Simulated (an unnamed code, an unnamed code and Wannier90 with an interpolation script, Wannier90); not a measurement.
# G0W0 band structure of SiO2 (P3_221)

G0W0 gives levels on a mesh alone; what do the bands of SiO2 (P3_221) look like between the points?

Main program and level: unnamed code; LDA, Wannier functions and G0W0, plane waves, PAW.

### 1. Set-up

Symmetry: P3_221, No. 154, trigonal system. The conventional cell has a = 4.916 Å, b = 4.916 Å, c = 5.408 Å, α = 90.00°, β = 90.00°, γ = 120.00°. Nearest to Si lie 4 O at 1.61 Å. Nearest to O lie 2 Si at 1.61 Å. Farther neighbours and most contacts between anions are not listed.

As a file:

```cif
data_structure
_symmetry_space_group_name_H-M 'P3_221'
_symmetry_Int_Tables_number 154
_cell_length_a 4.9164
_cell_length_b 4.9164
_cell_length_c 5.4084
_cell_angle_alpha 90.000
_cell_angle_beta 90.000
_cell_angle_gamma 120.000
_cell_volume 113.21
loop_
_atom_site_label
_atom_site_type_symbol
_atom_site_symmetry_multiplicity
_atom_site_Wyckoff_symbol
_atom_site_fract_x
_atom_site_fract_y
_atom_site_fract_z
_atom_site_occupancy
Si1 Si 3 a 0.46973 0.00000 0.66667 1
O1 O 6 c 0.41354 0.26758 0.78558 1
```

The cell and positions come from the Crystallography Open Database and are kept as given unless a step says otherwise. The default PAW set here is soft_2. Its files were made with PBE.

### 2. LDA bands

Levels along a band path, at the cheap level, show where the edges lie and whether the meshes to come will hold them.

This step: DFT, LDA, plane waves, PAW.

input.yaml

```yaml
crystal:
  lattice:
    - [4.91636, 0.0, 0.0]
    - [-2.45818, 4.25769265, 0.0]
    - [0.0, 0.0, 5.4084]
  atoms:
    - { symbol: Si, position: [0.46973, 0.0, 0.66666667] }
    - { symbol: Si, position: [0.0, 0.46973, 0.33333333] }
    - { symbol: Si, position: [0.53027, 0.53027, 0.0] }
    - { symbol: O, position: [0.41354, 0.26758, 0.78558] }
    - { symbol: O, position: [0.73242, 0.14596, 0.45224667] }
    - { symbol: O, position: [0.85404, 0.58646, 0.11891333] }
    - { symbol: O, position: [0.26758, 0.41354, 0.21442] }
    - { symbol: O, position: [0.14596, 0.73242, 0.54775333] }
    - { symbol: O, position: [0.58646, 0.85404, 0.88108667] }
kpoints:
  mp_grid: { grid: [6, 6, 4] }
  band_path:
    path:
      - [[0.0, 0.0, 0.0], [0.5, 0.0, 0.0], [0.33333333, 0.33333333, 0.0], [0.0, 0.0, 0.0], [0.0, 0.0, 0.5], [0.5, 0.0, 0.5], [0.33333333, 0.33333333, 0.5], [0.0, 0.0, 0.5]]
      - [[0.5, 0.0, 0.5], [0.5, 0.0, 0.0]]
      - [[0.33333333, 0.33333333, 0.5], [0.33333333, 0.33333333, 0.0]]
    npoints: 10
hamiltonian:
  xc: lda
scf:
  occupations: { method: fermi_dirac, width: 0.02 }
  n_extra_bands: 60
output:
  eigenvalues: true
  fatbands: true
  write_density: true
  write_potential: true
  elf: true
  volumetric_format: npy
```

Started as:

```
$ dft run input.yaml --threads 8 --pin off --max-ram 18432MiB --backend cpu --events-out ev --progress --plain --runs-dir out
```

Numbers of over 12 decimals in the logs are rounded to 6 here.

What it wrote:

```text
scf.n_extra_bands = 60 over 24 filled bands (N_el = 48.0): the run solves 84 bands
Engine: dft, aarch64-unknown-linux-gnu
Pseudopotentials: kind: paw
Pseudopotential: Si, paw, valence charge 4, recommended cutoff 420 eV (normal), Si.paw
Pseudopotential: O, paw, valence charge 6, recommended cutoff 420 eV (normal), O.paw
Functional definition: SPW92
  exchange = slater_x
  correlation = pw_c
Crystal: 9 atoms, lattice volume = 113.211 Å³
Basis set: ecut = 420 eV, 2209 PW (Γ)
Bands: 84, of which v1, the nominal top of the filled ones, is band 24 counted from 1 (23 counted from 0)
Symmetry: 6 space group operations
Space group: P3221 (ITA 154), of the structure as read, at distance tolerance 4.8e-5 Å
k-points: 24 of 144 (time reversal used)
Non-local potential: Si, projectors of the file, l = 0: 2, l = 1: 2, l = 2: 2
Non-local potential: O, projectors of the file, l = 0: 2, l = 1: 2, l = 2: 1
PAW form: soft (Blöchl's): semilocal exchange-correlation on the pseudo side does not see the compensation charge
PAW frozen core: Si, regenerated for the run's functional, and the local potential with it (the file was generated under x = pbe(κ = 0.804, μ = 0.219515), c = pbe(β = 0.066725))
PAW frozen core: O, regenerated for the run's functional, and the local potential with it (the file was generated under x = pbe(κ = 0.804, μ = 0.219515), c = pbe(β = 0.066725))
PAW one-centre angular grid: Si, 110 points (default); XC on 64 Gauss nodes
PAW one-centre angular grid: O, 110 points (default); XC on 64 Gauss nodes
Initial density: superposition of atomic densities (neutral atoms: chi_scale 0, normalization atom), corrected by the library's trained network
Initial wavefunctions: pseudopotential atomic-orbital guess
Functional: x = slater, c = lda
SCF iter   1: F=—  HF=-5168.209033 eV  |F-HF|=—  |Δ(HF+E_count)|=         —  Δρ=1.38e-2  dr2=1.94e-1  ethr=1.77e-3  ⟨swp⟩=6.0  Hψ=10700  notcnv=0  defer=840
preconditioner: auto → Resta (q_TF=auto, 2.365 Å⁻¹)  ε∞=1.7  [insulator: Δε(μ)=5.583 eV  Ē_g=28.641 eV  σ=0.020 eV  W_gap=1.00  n_scr=22 (ndim 8)  ℏωp=24.2 eV  f_vac=0.113  D(μ)=0.00/eV (n_scr^D=0)  ε∞_Penn≈1.7]
SCF iter   2: F=—  HF=-5168.154196 eV  |F-HF|=—  |Δ(HF+E_count)|=   5.48e-2  Δρ=4.49e-3  dr2=7.48e-3  ethr=4.05e-4  ⟨swp⟩=2.5  Hψ=2636  notcnv=0  defer=1287
SCF iter   3: F=—  HF=-5168.151644 eV  |F-HF|=—  |Δ(HF+E_count)|=   2.55e-3  Δρ=1.63e-3  dr2=1.55e-3  ethr=1.56e-5  ⟨swp⟩=2.0  Hψ=1314  notcnv=0  defer=1287
SCF iter   4: F=—  HF=-5168.151152 eV  |F-HF|=—  |Δ(HF+E_count)|=   4.91e-4  Δρ=2.31e-4  dr2=4.38e-5  ethr=3.23e-6  ⟨swp⟩=1.0  Hψ=729  notcnv=0  defer=1287
SCF iter   5: F=—  HF=-5168.151143 eV  |F-HF|=—  |Δ(HF+E_count)|=   9.12e-6  Δρ=2.54e-5  dr2=7.58e-7  ethr=9.12e-8  ⟨swp⟩=2.8  Hψ=1187  notcnv=0  defer=1287
SCF iter   6: F=-5168.151144 eV  HF=-5168.151144 eV  |F-HF|=6.80e-10  |Δ(HF+E_count)|=   2.75e-7  Δρ=3.51e-6  dr2=1.01e-8  ethr=2.08e-10  ⟨swp⟩=11.2  Hψ=13147  notcnv=0
SCF 1 converged in 6 iterations: F = -5168.151144 eV  dr2 = 1.01e-8
[...]
NSCF: frozen V_eff on 93 k-points
SCF converged after 6 iterations
Free energy (F): -5168.151144 eV
Harris-Foulkes:  -5168.151144 eV  (|F-HF|=6.80e-10)
Internal energy: -5168.151144 eV  (E = F + TS)
E sigma→0 (E₀):  -5168.151144 eV
Fermi energy:    5.083952 eV
--- Per-component energies (eV) ---
  E_band       = -219.743474
  E_kinetic    = 1201.865795
  E_local      = -2956.457053  (includes V_loc(G=0)·N_el)
  E_nonlocal   = 376.662356
  E_hartree    = 1050.925624
  E_xc         = -602.509043
  E_vxc        = -705.105149  (∫ρ·V_xc dr)
  E_paw        = -2349.191646  (= ΣΔE_a)
  E_vpaw       = -238.573932  (= ΣTr[D̂ρ^β])
  E_aug_tail   = 0.015944  (compensation charges beyond the density's cutoff)
  E_ewald      = -1890.297641
  E_core_change = 0.834521  (= ΣΔE_core)
  E_smearing   = -0.000000  (= −TS)
  E_closure    = 0.000000  (closes the sum)
  Σ components = -5168.151144   (vs F -5168.151144, Δ=0.00e0)
--- Band table (eV; the first three rows and the last of 24) ---
  k-point 0: bands = [... 20 lower, 1.1728, 1.4986, 1.8655, 1.8655, 7.9348, 11.2074, 11.2074, 11.6833, ... 56 higher]
  k-point 1: bands = [... 20 lower, 1.0929, 1.6532, 1.9643, 2.0952, 8.5341, 11.0746, 11.1159, 11.1603, ... 56 higher]
  k-point 2: bands = [... 20 lower, 0.9566, 1.9779, 1.9779, 2.1036, 9.8798, 9.8798, 10.8901, 11.6786, ... 56 higher]
  k-point 23: bands = [... 20 lower, 1.2440, 1.4168, 1.5958, 1.5958, 11.0531, 11.6710, 11.6710, 12.0183, ... 56 higher]
```

Wall time 16 s (8 threads of Arm Neoverse V2, shared host); peak memory 0.98 GiB; 2.1 min of CPU time.

Reading the cycles: dr2 is the Hartree energy of the density residual (eV), the measure of convergence; HF is the Harris–Foulkes estimate of the energy, which meets the free energy F at convergence.

Numbers from this step:

```yaml
filled_bands: 24
gap: 5.742 eV
valence_top_at: K
conduction_bottom_at: Γ
least_direct_gap: 6.046 eV
```

The gap is indirect, with the least direct gap 0.30 eV higher.

The electronic bands at the labelled points (eV, zero at the top of the highest nominally filled band):

```csv
point,band 21,band 22,band 23,band 24,band 25,band 26,band 27,band 28
Γ,-1.02,-0.69,-0.33,-0.33,5.74,9.01,9.01,9.49
halfway,-1.02,-0.85,-0.25,-0.16,6.63,9.03,9.11,9.60
M,-1.05,-0.79,-0.27,-0.04,8.01,8.73,9.43,9.45
halfway,-1.11,-0.63,-0.32,-0.02,8.19,8.78,9.34,9.64
K,-1.24,-0.44,-0.44,0.00,8.66,8.66,9.15,10.10
halfway,-0.93,-0.88,-0.25,-0.12,6.87,9.05,9.20,9.64
Γ,-1.02,-0.69,-0.33,-0.33,5.74,9.01,9.01,9.49
halfway,-1.10,-0.54,-0.23,-0.10,6.34,8.88,8.92,8.97
A,-1.24,-0.21,-0.21,-0.09,7.69,7.69,8.70,9.49
halfway,-1.10,-0.45,-0.42,-0.15,8.10,8.21,9.05,9.45
L,-0.90,-0.85,-0.61,-0.19,8.74,9.18,9.34,9.48
halfway,-0.87,-0.85,-0.63,-0.33,8.78,9.32,9.43,9.54
H,-0.95,-0.78,-0.60,-0.60,8.86,9.48,9.48,9.83
halfway,-1.08,-0.55,-0.39,-0.22,8.23,8.35,9.12,9.62
A,-1.24,-0.21,-0.21,-0.09,7.69,7.69,8.70,9.49
jump to L,-0.90,-0.85,-0.61,-0.19,8.74,9.18,9.34,9.48
halfway,-0.97,-0.73,-0.45,-0.12,8.31,8.84,9.28,9.75
M,-1.05,-0.79,-0.27,-0.04,8.01,8.73,9.43,9.45
jump to H,-0.95,-0.78,-0.60,-0.60,8.86,9.48,9.48,9.83
halfway,-1.03,-0.56,-0.51,-0.20,8.73,8.92,9.33,9.94
K,-1.24,-0.44,-0.44,0.00,8.66,8.66,9.15,10.10
```

ELF in the ac plane at fractional y = 0.000, with atoms of Si within 0.2 Å of it. It is the smooth field of the valence electrons, not physical close to the nuclei.

Values, 15 rows by 14 columns, each cell a mean:
```
0.01 0.01 0.05 0.11 0.11 0.07 0.16 0.52 0.78 0.84 0.83 0.69 0.34 0.04
0.01 0.04 0.17 0.29 0.28 0.17 0.22 0.57 0.79 0.83 0.84 0.74 0.43 0.06
0.01 0.07 0.21 0.36 0.42 0.28 0.22 0.54 0.78 0.80 0.77 0.64 0.34 0.04
0.01 0.05 0.13 0.25 0.34 0.21 0.11 0.27 0.57 0.61 0.49 0.32 0.13 0.02
0.01 0.03 0.06 0.13 0.18 0.09 0.20 0.16 0.18 0.25 0.16 0.08 0.03 0.01
0.01 0.03 0.09 0.17 0.25 0.14 0.12 0.17 0.35 0.42 0.29 0.16 0.06 0.01
0.01 0.06 0.18 0.33 0.42 0.28 0.17 0.44 0.74 0.76 0.68 0.52 0.24 0.03
0.01 0.06 0.21 0.35 0.36 0.23 0.24 0.58 0.79 0.82 0.82 0.72 0.41 0.06
0.01 0.02 0.09 0.19 0.17 0.10 0.19 0.54 0.79 0.84 0.84 0.73 0.40 0.05
0.00 0.01 0.02 0.05 0.05 0.04 0.13 0.45 0.73 0.80 0.77 0.58 0.23 0.02
0.01 0.01 0.01 0.01 0.01 0.02 0.06 0.24 0.46 0.54 0.47 0.25 0.06 0.01
0.01 0.01 0.01 0.00 0.00 0.01 0.02 0.05 0.09 0.11 0.08 0.04 0.01 0.01
0.01 0.01 0.00 0.00 0.00 0.00 0.01 0.02 0.03 0.03 0.03 0.01 0.01 0.00
0.01 0.01 0.01 0.01 0.01 0.01 0.03 0.13 0.25 0.31 0.25 0.11 0.03 0.01
0.00 0.01 0.01 0.02 0.02 0.03 0.10 0.37 0.64 0.73 0.67 0.44 0.13 0.01
```
Columns run along a (4.9 Å), rows up along c (5.4 Å). Atoms in or near the plane, at fractional coordinates: Si at (0.47, 0.67).

Electrostatic potential energy in the ac plane at fractional y = 0.000, with atoms of Si within 0.2 Å of it. With pseudopotentials it is smooth inside the atoms' cores, unlike the true potential.

Values in eV, 15 rows by 14 columns, each cell a mean:
```
 11  11  10  10   9   8   8   7   4  -1   6   9  10  11
 11  10  10   9   7   4   3   2  -5 -14  -1   9  10  11
 11  10   9   7   2  -7 -15 -14  -7  -6   4   9  10  11
 11  10   9   5  -5 -30 -42 -41 -23  -2   6   9  10  11
 11  10   8   3 -13 -42 -45 -45 -36  -5   5   9  10  11
 11  10   8   4 -10 -39 -45 -45 -32  -4   5   9  10  11
 11  10   9   6  -1 -17 -31 -28 -12  -1   5   9  10  11
 11  10  10   8   5   1  -2  -2  -5 -12  -1   9  10  11
 11  11  10   9   8   7   6   5   0  -8   1   9  10  11
 11  11  10  10   9   9   9   9   8   6   8  10  10  11
 11  11  10  10  10  10  10  10  10  10  10  10  10  11
 11  11  10  10  10  10  10  10  10  10  10  10  10  11
 11  11  11  10  10  10  10  10  10  10  10  10  10  11
 11  11  10  10  10  10  10  10  10  10  10  10  10  11
 11  11  10  10  10   9  10   9   9   9   9  10  10  11
```
Columns run along a (4.9 Å; values clipped at the 3rd and 97th percentile), rows up along c (5.4 Å). Atoms in or near the plane, at fractional coordinates: Si at (0.47, 0.67).

### 3. Overlaps and projections on 12×12×8

This step: overlaps and projections of LDA states for Wannier90, plane waves, PAW.

input.yaml, the sections that differ from step 2:

```yaml
kpoints:
  mp_grid: { grid: [6, 6, 4] }
scf:
  occupations: { method: fixed }
  n_extra_bands: 60
output:
  wannier:
    kmesh: [12, 12, 8]
    projections:
      - { species: O, l: p, shell: 2 }
      - { species: Si, l: s, shell: 3 }
      - { species: Si, l: p, shell: 3 }
    minimise: false
    seedname: w
    disentanglement: { window: [-1.29, 19.98], frozen_window: [-1.29, 10.93] }
# crystal, hamiltonian: as in step 2
```

What it wrote:

```text
[...]
Crystal: 9 atoms, lattice volume = 113.211 Å³
Basis set: ecut = 420 eV, 2209 PW (Γ)
Bands: 84, of which v1, the nominal top of the filled ones, is band 24 counted from 1 (23 counted from 0)
Symmetry: 6 space group operations
[...]
k-points: 24 of 144 (time reversal used)
[...]
--- Band table (eV; the first three rows and the last of 24) ---
  k-point 0: bands = [... 20 lower, 1.1728, 1.4986, 1.8655, 1.8655, 7.9348, 11.2074, 11.2074, 11.6833, ... 56 higher]
  k-point 1: bands = [... 20 lower, 1.0929, 1.6532, 1.9643, 2.0952, 8.5341, 11.0746, 11.1159, 11.1603, ... 56 higher]
  k-point 2: bands = [... 20 lower, 0.9566, 1.9779, 1.9779, 2.1036, 9.8798, 9.8798, 10.8901, 11.6786, ... 56 higher]
  k-point 23: bands = [... 20 lower, 1.2440, 1.4168, 1.5958, 1.5958, 11.0532, 11.6710, 11.6710, 12.0183, ... 56 higher]
[key lines of the parts left out:]
SCF converged after 6 iterations
Free energy (F): -5168.151144 eV
Fermi energy:    2.192668 eV
```

Wall time 35 s (8 threads); peak memory 4.3 GiB; 3.4 min of CPU time.

(Continued in part 2 of 3.)

[Paths, hosts, dates, memory and timing lines, banners, echoed tables and standing remarks are left out of the program output.]

[Logs are printed without paths, hosts, clocks, repeated set-up lines and the standing remarks that a program may print on its own settings, such as how far it seeks lower states.]

[Runs of the session that timed out or met a known fault of the program may be left out.]

[Hosts, paths, dates, database ids (printed as entryN), source tags and the programs' standing remarks are cut or masked in the printed files.]
